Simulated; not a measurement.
# Electron–phonon scattering in Fe (Im-3m), part 3 of 4

How good a conductor is Fe (Im-3m) when only phonons scatter, and how much computing does the answer need?

DFT PBE, scalar-relativistic, plane waves, PAW.

So far, log mean phonon energy ħω_log, spin up (meV): step 4 (electron–phonon run: q 2×2×2, k 8×8×8, scattering 12×12×12) 23.2. The relaxed cell has a = 2.831 Å (conventional setting).

**5. Coupling and resistivity: q 3×3×3, k 12×12×12, scattering 16×16×16**

The next rung changes the q mesh, which sets the reach of the force constants and couplings; the k mesh of the density and its response; the scattering mesh, which samples the Fermi surface.

input.yaml reads:

```yaml
crystal:
  lattice:
    - [-1.4157488348, 1.4157488348, 1.4157488348]
    - [1.4157488348, -1.4157488348, 1.4157488348]
    - [1.4157488348, 1.4157488348, -1.4157488348]
  atoms:
    - { symbol: Fe, position: [0.0, 0.0, 0.0], spin: 2.44 }
kpoints:
  mp_grid: { grid: [12, 12, 12] }
hamiltonian:
  xc: pbe
scf:
  occupations: { method: gaussian, width: 0.15 }
output:
  eigenvalues: true
  populations: true
magnetization:
  spin_polarized: true
phonons:
  method: dfpt
  qmesh: [3, 3, 3]
  temperatures: { t_max: 1000, t_step: 50 }
  qpath:
    path:
      - [[0.0, 0.0, 0.0], [0.5, -0.5, 0.5], [0.0, 0.0, 0.5], [0.0, 0.0, 0.0], [0.25, 0.25, 0.25], [0.5, -0.5, 0.5]]
      - [[0.25, 0.25, 0.25], [0.0, 0.0, 0.5]]
    npoints: 10
  electrical_resistivity:
    mesh: [16, 16, 16]
    temperatures: [20.0, 50.0, 80.0, 100.0, 150.0, 200.0, 273.0, 300.0, 400.0, 500.0, 600.0, 800.0]
```

Run with:

```sh
> dft run input.yaml --threads 4 --pin off --max-ram 10240MiB --backend cpu --events-out ev --progress --plain --runs-dir out
```

Numbers of over 12 decimals in the logs are rounded to 6 here.

Output:

```text
[...]
Crystal: 1 atoms, lattice volume = 11.351 Å³
Basis set: ecut = 420 eV, 225 PW (Γ), exchange–correlation on 36×36×36 points (8 copies of the dense FFT grid, shifted against one another)
Bands: 14, of which v1, the nominal top of the filled ones, is band 8 counted from 1 (7 counted from 0)
Symmetry: 48 space group operations
[...]
k-points: 72 of 1728
[...]
Starting moments: Σ|m| = 2.44 μB on 1 of 1 site
[...]
SCF 1 converged in 9 iterations: F = -4480.491551 eV  dr2 = 9.25e-10
[...]
SCF iter   5: F=-4480.491551 eV  HF=-4480.491551 eV  |F-HF|=3.64e-12  |Δ(HF+E_count)|=  6.37e-12  Δρ=1.70e-7 (↑1.70e-7 ↓9.40e-8)  dr2=5.56e-12  dr2_m=2.61e-13  M=2.164 μB ∫|m|=2.285 μB  ethr=1.00e-12  ⟨swp⟩=3.0  Hψ=6637  notcnv=0
SCF 2 converged in 5 iterations: F = -4480.491551 eV  dr2 = 5.56e-12
[...]
SCF iter   5: F=-4480.491551 eV  HF=-4480.491551 eV  |F-HF|=5.46e-12  |Δ(HF+E_count)|=  6.37e-12  Δρ=1.71e-7 (↑1.71e-7 ↓9.43e-8)  dr2=5.59e-12  dr2_m=2.61e-13  M=2.164 μB ∫|m|=2.285 μB  ethr=1.00e-12  ⟨swp⟩=1.0  Hψ=4608  notcnv=0
SCF 3 converged in 5 iterations: F = -4480.491551 eV  dr2 = 5.59e-12
[...]
SCF converged after 5 iterations
Magnetization: 2.1638 μB (9.0819 up, 6.9181 down)
Absolute magnetization: 2.2847 μB (∫|ρ↑−ρ↓|, with the PAW one-centre terms)
[...]
Per-site moments (μB) at R_I (Å): [(2.213530, 1.011511)]
Free energy (F): -4480.491551 eV
[...]
Internal energy: -4480.480673 eV  (E = F + TS)
E sigma→0 (E₀):  -4480.486112 eV
Entropy (-TS):   -0.010878 eV (-10.878 meV/atom)
Fermi energy:    18.565529 eV
[...]
--- Band table (eV; the first three rows and the last of 144) ---
  k-point 0 ↑: bands = [... 4 lower, 10.0239, 16.2530, 16.2530, 16.2530, 17.4695, 17.4695, 42.9308, 42.9308, ... 2 higher]
  k-point 1 ↑: bands = [... 4 lower, 10.3120, 16.1743, 16.2442, 16.4078, 17.3946, 17.4760, 41.3677, 42.5570, ... 2 higher]
  k-point 2 ↑: bands = [... 4 lower, 11.1320, 15.9637, 16.1741, 16.8467, 17.2834, 17.4982, 38.0591, 41.2121, ... 2 higher]
  k-point 71 ↓: bands = [... 4 lower, 15.4846, 15.4846, 20.8697, 20.8697, 20.8697, 28.6467, 28.6467, 28.6467, ... 2 higher]
[...]
ASR residual: 1.373e-4 → 0.000e0 eV/Å²; symmetrization residual: 1.819e-12 eV/Å²
  ASR residual per site (eV/Å²): 1.37e-4
  Γ frequencies (cm⁻¹): 0.00 0.00 0.00
--- Phonons (arbitrary-q DFPT): 4 irreducible q on the 3×3×3 mesh ---
[...]
interpolated dispersion: 62 rows × 3 modes
[...]
--- Electrical resistivity: potentials and phonons of a 3×3×3 supercell ---
[...]
at the Fermi level of each mesh (of a tensor a third of its trace):
[...]
16×16×16     up              0.7425              5.5772    0.3868    0.3968          23.180
       16×16×16   down              0.2391              3.6713    0.2102    0.2313          26.368
          8×8×8     up              0.7413              5.4595    0.3912    0.3902          24.571
          8×8×8   down              0.3179              4.3273    0.2699    0.3157          27.963
          4×4×4     up              0.6685              4.7650    0.0781    0.1813          26.683
          4×4×4   down              0.3300              3.3318    0.2640    0.3052          29.522
  resistivity on the deck's mesh, µΩ·cm:
[...]
20.00     4.4433e-4              no     4.4433e-4     4.4433e-4     4.4433e-4       2.9610e-3         8.7371e-4
     50.00     7.1611e-2              no     7.1611e-2     7.1611e-2     7.1611e-2       1.4774e-1         8.5968e-2
     80.00     4.7116e-1              no     4.7116e-1     4.7116e-1     4.7116e-1       7.3633e-1         5.0518e-1
    100.00     9.4374e-1              no     9.4374e-1     9.4374e-1     9.4374e-1        1.3187e0         9.7153e-1
    150.00      2.4721e0             yes      2.4721e0      2.4721e0      2.4721e0        2.9901e0          2.4068e0
    200.00      4.0682e0              no      4.0682e0      4.0682e0      4.0682e0        4.6894e0          3.8832e0
    273.00      6.2754e0              no      6.2754e0      6.2754e0      6.2754e0        7.0886e0          5.9364e0
    300.00      7.0590e0              no      7.0590e0      7.0590e0      7.0590e0        7.9529e0          6.6687e0
    400.00      9.8571e0              no      9.8571e0      9.8571e0      9.8571e0        1.1075e1          9.2943e0
    500.00      1.2529e1              no      1.2529e1      1.2529e1      1.2529e1        1.4104e1          1.1812e1
    600.00      1.5094e1             yes      1.5094e1      1.5094e1      1.5094e1        1.7067e1          1.4234e1
    800.00      1.9901e1             yes      1.9901e1      1.9901e1      1.9901e1        2.2874e1          1.8791e1
[...]
vibrations of 27 cells: unjudged by the run; compare a larger repeat
[...]
--- Löwdin populations: 1 site ---
  site symbol       q [e]    m [muB]
     0     Fe     15.7761     2.2363
  spilling = 0.013991 (of n_electrons = 16.000000)
```

Wall time 1.8 min (4 threads of Arm Neoverse V1, shared host); peak memory 1.3 GiB.

Numbers from this step:

| Quantity | Value |
| --- | --- |
| magnetization | 2.164 μB |
| absolute magnetization | 2.285 μB |
| site moments | 2.214 μB |
| zero point energy | 0.04269 eV/cell |
| highest frequency, solved or plainly interpolated | 321.1 cm⁻¹ |
| Debye temperature (second moment) | 439 K |
| resistivity at 300 K | 7.059 μΩ cm |
| resistivity times mean free path | 5.552, 5.552, 5.552 × 10⁻¹⁶ Ω m² (xx, yy, zz) |
| coupling λ by branch | 0.168, 0.107, 0.0687 (branches by rank of frequency) |
| coupling constant λ, spin up | 0.3868 |
| coupling constant λ, spin down | 0.2102 |
| log mean phonon energy ħω_log, spin up | 23.18 meV |
| log mean phonon energy ħω_log, spin down | 26.37 meV |
| density of states at the Fermi level, spin up | 0.7425 states/eV a spin and cell |
| density of states at the Fermi level, spin down | 0.2391 states/eV a spin and cell |
| transport coupling constant λ_tr, spin up | 0.3968, 0.3968, 0.3968 (xx, yy, zz) |

Some points of the scattering mesh along the symmetry lines, up to three branches each (those of largest λ), at most 39 rows; the frequencies are those of the scattering step, which can differ from the solved and plainly interpolated ones; single rows converge slowly. Mode couplings:

```
    q1       q2      q3  branch  ħω (meV)     λ_q  half width (meV)
0.0625  -0.0625  0.0625       1      6.84   0.492            0.0355
0.0625  -0.0625  0.0625       2      6.84   0.492            0.0355
0.0625  -0.0625  0.0625       3     11.54   0.378            0.0776
0.1875  -0.1875  0.1875       1     19.49   0.316             0.185
0.1875  -0.1875  0.1875       2     19.49   0.316             0.185
0.1875  -0.1875  0.1875       3     29.73   0.186             0.253
0.3125  -0.3125  0.3125       1      29.2   0.102             0.133
0.3125  -0.3125  0.3125       2      29.2   0.102             0.133
0.3125  -0.3125  0.3125       3     36.83  0.0834             0.174
0.4375  -0.4375  0.4375       1     34.47  0.0872              0.16
0.4375  -0.4375  0.4375       2     34.47  0.0872              0.16
0.4375  -0.4375  0.4375       3      35.7  0.0626             0.123
   0.5     -0.5     0.5       1     35.15  0.0541             0.103
   0.5     -0.5     0.5       2     35.15  0.0541             0.103
   0.5     -0.5     0.5       3     35.15  0.0541             0.103
 0.375   -0.375     0.5       1     33.88  0.0981             0.174
 0.375   -0.375     0.5       2     34.19    0.17             0.307
 0.375   -0.375     0.5       3     35.85  0.0462            0.0916
  0.25    -0.25     0.5       1     30.75   0.149             0.218
  0.25    -0.25     0.5       2     31.02  0.0877              0.13
  0.25    -0.25     0.5       3     37.52  0.0416            0.0904
 0.125   -0.125     0.5       1     25.14   0.278             0.271
 0.125   -0.125     0.5       2     28.52  0.0742            0.0931
 0.125   -0.125     0.5       3     39.15  0.0502             0.119
     0        0     0.5       1     21.81  0.0933            0.0684
     0        0     0.5       2     27.62  0.0499            0.0587
     0        0     0.5       3     39.81  0.0703             0.172
     0        0   0.375       1     20.11  0.0509            0.0318
     0        0   0.375       2     25.15  0.0157            0.0153
     0        0   0.375       3     37.39   0.043            0.0927
     0        0  0.3125       1     18.07  0.0577             0.029
     0        0  0.3125       2     22.27  0.0299            0.0229
     0        0  0.3125       3     34.24  0.0521            0.0942
     0        0  0.1875       1     12.02  0.0722            0.0161
     0        0  0.1875       2     14.28   0.175            0.0549
     0        0  0.1875       3     23.79   0.261             0.228
     0        0  0.0625       1      4.21   0.271           0.00741
     0        0  0.0625       2      4.86   0.507            0.0184
     0        0  0.0625       3      8.57   0.517            0.0586
```

By its own test the run is not converged in the mesh. λ = 0.344 and 7.06 μΩ cm at 300 K, against 0.237 and 6.18 in the run with q 2×2×2, k 8×8×8, scattering 12×12×12 (+45.1 % and +14.3 %). By the run's own test λ of one spin channel moves by 28 % between its two finest scattering meshes.

**6. Resistivity: q 4×4×4, k 16×16×16, scattering 20×20×20**

The next rung changes the q mesh, which sets the reach of the force constants and couplings; the k mesh of the density and its response; the scattering mesh, which samples the Fermi surface.

input.yaml: that of step 5 with these lines changed.

```diff
@@ -8,3 +8,3 @@
 kpoints:
-  mp_grid: { grid: [12, 12, 12] }
+  mp_grid: { grid: [16, 16, 16] }
 hamiltonian:
@@ -20,3 +20,3 @@
   method: dfpt
-  qmesh: [3, 3, 3]
+  qmesh: [4, 4, 4]
   temperatures: { t_max: 1000, t_step: 50 }
@@ -28,3 +28,3 @@
   electrical_resistivity:
-    mesh: [16, 16, 16]
+    mesh: [20, 20, 20]
     temperatures: [20.0, 50.0, 80.0, 100.0, 150.0, 200.0, 273.0, 300.0, 400.0, 500.0, 600.0, 800.0]
```

Output:

```text
[...]
Crystal: 1 atoms, lattice volume = 11.351 Å³
Basis set: ecut = 420 eV, 225 PW (Γ), exchange–correlation on 36×36×36 points (8 copies of the dense FFT grid, shifted against one another)
Bands: 14, of which v1, the nominal top of the filled ones, is band 8 counted from 1 (7 counted from 0)
Symmetry: 48 space group operations
[...]
k-points: 145 of 4096
[...]
Starting moments: Σ|m| = 2.44 μB on 1 of 1 site
[...]
SCF 1 converged in 9 iterations: F = -4480.488535 eV  dr2 = 6.01e-10
[...]
SCF iter   5: F=-4480.488535 eV  HF=-4480.488535 eV  |F-HF|=1.82e-12  |Δ(HF+E_count)|=  1.36e-11  Δρ=1.48e-7 (↑1.48e-7 ↓6.77e-8)  dr2=3.73e-12  dr2_m=1.95e-13  M=2.171 μB ∫|m|=2.283 μB  ethr=1.00e-12  ⟨swp⟩=3.0  Hψ=13443  notcnv=0
SCF 2 converged in 5 iterations: F = -4480.488535 eV  dr2 = 3.73e-12
[...]
SCF iter   5: F=-4480.488535 eV  HF=-4480.488535 eV  |F-HF|=1.82e-12  |Δ(HF+E_count)|=  1.36e-11  Δρ=1.48e-7 (↑1.48e-7 ↓6.81e-8)  dr2=3.72e-12  dr2_m=1.91e-13  M=2.171 μB ∫|m|=2.283 μB  ethr=1.00e-12  ⟨swp⟩=1.0  Hψ=9280  notcnv=0
SCF 3 converged in 5 iterations: F = -4480.488535 eV  dr2 = 3.72e-12
[...]
SCF converged after 5 iterations
Magnetization: 2.1709 μB (9.0855 up, 6.9145 down)
Absolute magnetization: 2.2833 μB (∫|ρ↑−ρ↓|, with the PAW one-centre terms)
[...]
Per-site moments (μB) at R_I (Å): [(2.215628, 1.011511)]
Free energy (F): -4480.488535 eV
[...]
Internal energy: -4480.475936 eV  (E = F + TS)
E sigma→0 (E₀):  -4480.482236 eV
Entropy (-TS):   -0.012599 eV (-12.599 meV/atom)
Fermi energy:    18.574911 eV
[...]
--- Band table (eV; the first three rows and the last of 290) ---
  k-point 0 ↑: bands = [... 4 lower, 10.0175, 16.2625, 16.2625, 16.2625, 17.4789, 17.4789, 42.9214, 42.9214, ... 2 higher]
  k-point 1 ↑: bands = [... 4 lower, 10.1804, 16.2176, 16.2587, 16.3502, 17.4341, 17.4825, 41.9894, 42.7249, ... 2 higher]
  k-point 2 ↑: bands = [... 4 lower, 10.6559, 16.0914, 16.2300, 16.6052, 17.3389, 17.4942, 39.8218, 41.9867, ... 2 higher]
  k-point 144 ↓: bands = [... 4 lower, 15.4941, 15.4941, 20.8805, 20.8805, 20.8805, 28.6529, 28.6529, 28.6529, ... 2 higher]
[...]
ASR residual: 1.043e-4 → 0.000e0 eV/Å²; symmetrization residual: 3.032e-12 eV/Å²
  ASR residual per site (eV/Å²): 1.04e-4
  Γ frequencies (cm⁻¹): 0.00 0.00 0.00
--- Phonons (arbitrary-q DFPT): 8 irreducible q on the 4×4×4 mesh ---
[...]
interpolated dispersion: 62 rows × 3 modes
[...]
--- Electrical resistivity: potentials and phonons of a 4×4×4 supercell ---
[...]
at the Fermi level of each mesh (of a tensor a third of its trace):
[...]
20×20×20     up              0.7426              5.5579    0.4046    0.4043          21.651
       20×20×20   down              0.2431              3.7067    0.2334    0.2576          26.122
       10×10×10     up              0.8710              5.6683    0.4729    0.4572          21.769
       10×10×10   down              0.2299              3.5290    0.2269    0.2420          26.024
          5×5×5     up              0.7535              5.8226    0.4536    0.4900          25.143
          5×5×5   down              0.2757              3.4967    0.2624    0.2936          28.570
  resistivity on the deck's mesh, µΩ·cm:
[...]
20.00     6.6331e-4              no     6.6331e-4     6.6331e-4     6.6331e-4       3.6352e-3         1.9226e-3
     50.00     8.4909e-2              no     8.4909e-2     8.4909e-2     8.4909e-2       1.7230e-1         1.0475e-1
     80.00     5.3645e-1              no     5.3645e-1     5.3645e-1     5.3645e-1       8.3010e-1         5.7881e-1
    100.00      1.0560e0              no      1.0560e0      1.0560e0      1.0560e0        1.4629e0          1.0912e0
    150.00      2.6901e0              no      2.6901e0      2.6901e0      2.6901e0        3.2427e0          2.6307e0
    200.00      4.3674e0              no      4.3674e0      4.3674e0      4.3674e0        5.0291e0          4.1924e0
    273.00      6.6733e0             yes      6.6733e0      6.6733e0      6.6733e0        7.5361e0          6.3536e0
    300.00      7.4906e0             yes      7.4906e0      7.4906e0      7.4906e0        8.4376e0          7.1234e0
    400.00      1.0408e1             yes      1.0408e1      1.0408e1      1.0408e1        1.1693e1          9.8816e0
    500.00      1.3198e1             yes      1.3198e1      1.3198e1      1.3198e1        1.4858e1          1.2530e1
    600.00      1.5879e1             yes      1.5879e1      1.5879e1      1.5879e1        1.7961e1          1.5082e1
    800.00      2.0897e1             yes      2.0897e1      2.0897e1      2.0897e1        2.4055e1          1.9881e1
[...]
vibrations of 64 cells: unjudged by the run; compare a larger repeat
[...]
--- Löwdin populations: 1 site ---
  site symbol       q [e]    m [muB]
     0     Fe     15.7796     2.2374
  spilling = 0.013773 (of n_electrons = 16.000000)
```

It took 5.1 min on 4 threads; peak memory 3.2 GiB.

This step gave:

```yaml
magnetization: 2.171 μB
absolute_magnetization: 2.283 μB
site_moments: 2.216 μB
zero_point_energy: 0.04183 eV/cell
highest_frequency_solved_or_plainly_interpolated: 314.8 cm⁻¹
debye_temperature_second_moment: 430 K
resistivity_at_300_k: 7.491 μΩ cm
resistivity_times_mean_free_path: 5.469, 5.469, 5.469 × 10⁻¹⁶ Ω m² (xx, yy, zz)
coupling_lambda_by_branch: 0.169, 0.106, 0.0878 (branches by rank of frequency)
coupling_constant_lambda_spin_up: 0.4046
coupling_constant_lambda_spin_down: 0.2334
log_mean_phonon_energy_omega_log_spin_up: 21.65 meV
log_mean_phonon_energy_omega_log_spin_down: 26.12 meV
density_of_states_at_the_fermi_level_spin_up: 0.7426 states/eV a spin and cell
density_of_states_at_the_fermi_level_spin_down: 0.2431 states/eV a spin and cell
transport_coupling_constant_lambda_tr_spin_up: 0.4043, 0.4043, 0.4043 (xx, yy, zz)
```

Some points of the scattering mesh along the symmetry lines, up to three branches each (those of largest λ), at most 39 rows; the frequencies are those of the scattering step, which can differ from the solved and plainly interpolated ones; single rows converge slowly. Mode couplings:

```csv
q1,q2,q3,branch,ħω (meV),λ_q,half width (meV)
0.05,-0.05,0.05,1,5.69,0.596,0.0299
0.05,-0.05,0.05,2,5.69,0.596,0.0299
0.05,-0.05,0.05,3,7.9,1.25,0.121
0.15,-0.15,0.15,1,16.01,0.461,0.183
0.15,-0.15,0.15,2,16.01,0.461,0.183
0.15,-0.15,0.15,3,21.57,0.469,0.338
0.3,-0.3,0.3,1,28.11,0.094,0.115
0.3,-0.3,0.3,2,28.11,0.094,0.115
0.3,-0.3,0.3,3,34.11,0.119,0.215
0.4,-0.4,0.4,1,34.22,0.173,0.313
0.4,-0.4,0.4,2,34.22,0.173,0.313
0.4,-0.4,0.4,3,36.74,0.168,0.351
0.5,-0.5,0.5,1,36.74,0.0481,0.1
0.5,-0.5,0.5,2,36.74,0.0481,0.1
0.5,-0.5,0.5,3,36.74,0.0481,0.1
0.35,-0.35,0.5,1,33.84,0.108,0.192
0.35,-0.35,0.5,2,34.05,0.0832,0.149
0.35,-0.35,0.5,3,37.25,0.0393,0.0843
0.25,-0.25,0.5,1,29.7,0.122,0.166
0.25,-0.25,0.5,2,30.67,0.0886,0.129
0.25,-0.25,0.5,3,37.98,0.0403,0.0899
0.15,-0.15,0.5,1,25.45,0.309,0.31
0.15,-0.15,0.5,2,28.08,0.0927,0.113
0.15,-0.15,0.5,3,38.64,0.0504,0.116
0,0,0.5,1,22.3,0.0915,0.0704
0,0,0.5,2,26.9,0.065,0.0728
0,0,0.5,3,39.03,0.0785,0.185
0,0,0.4,1,21.04,0.0563,0.0386
0,0,0.4,2,25.45,0.0177,0.0178
0,0,0.4,3,37.24,0.0497,0.107
0,0,0.3,1,17.45,0.0566,0.0267
0,0,0.3,2,21.38,0.03,0.0212
0,0,0.3,3,31.9,0.0765,0.121
0,0,0.2,1,12.17,0.0646,0.0148
0,0,0.2,2,15.34,0.146,0.053
0,0,0.2,3,23.33,0.286,0.241
0,0,0.05,1,3.06,0.377,0.00546
0,0,0.05,2,4.05,0.667,0.0169
0,0,0.05,3,6.24,1.48,0.0889
```

By its own test the run is not converged in the mesh. λ = 0.362 and 7.49 μΩ cm at 300 K, against 0.344 and 7.06 in the run with q 3×3×3, k 12×12×12, scattering 16×16×16 (+5.4 % and +6.1 %). By the run's own test λ of one spin channel moves by 17 % between its two finest scattering meshes.

[end of part 3 of 4]

[Logs are printed without paths, hosts, clocks, repeated set-up lines and the standing remarks that a program may print on its own settings, such as how far it seeks lower states.]

[Hosts, paths, dates, database ids (printed as entryN), source tags and the programs' standing remarks are cut or masked in the printed files.]
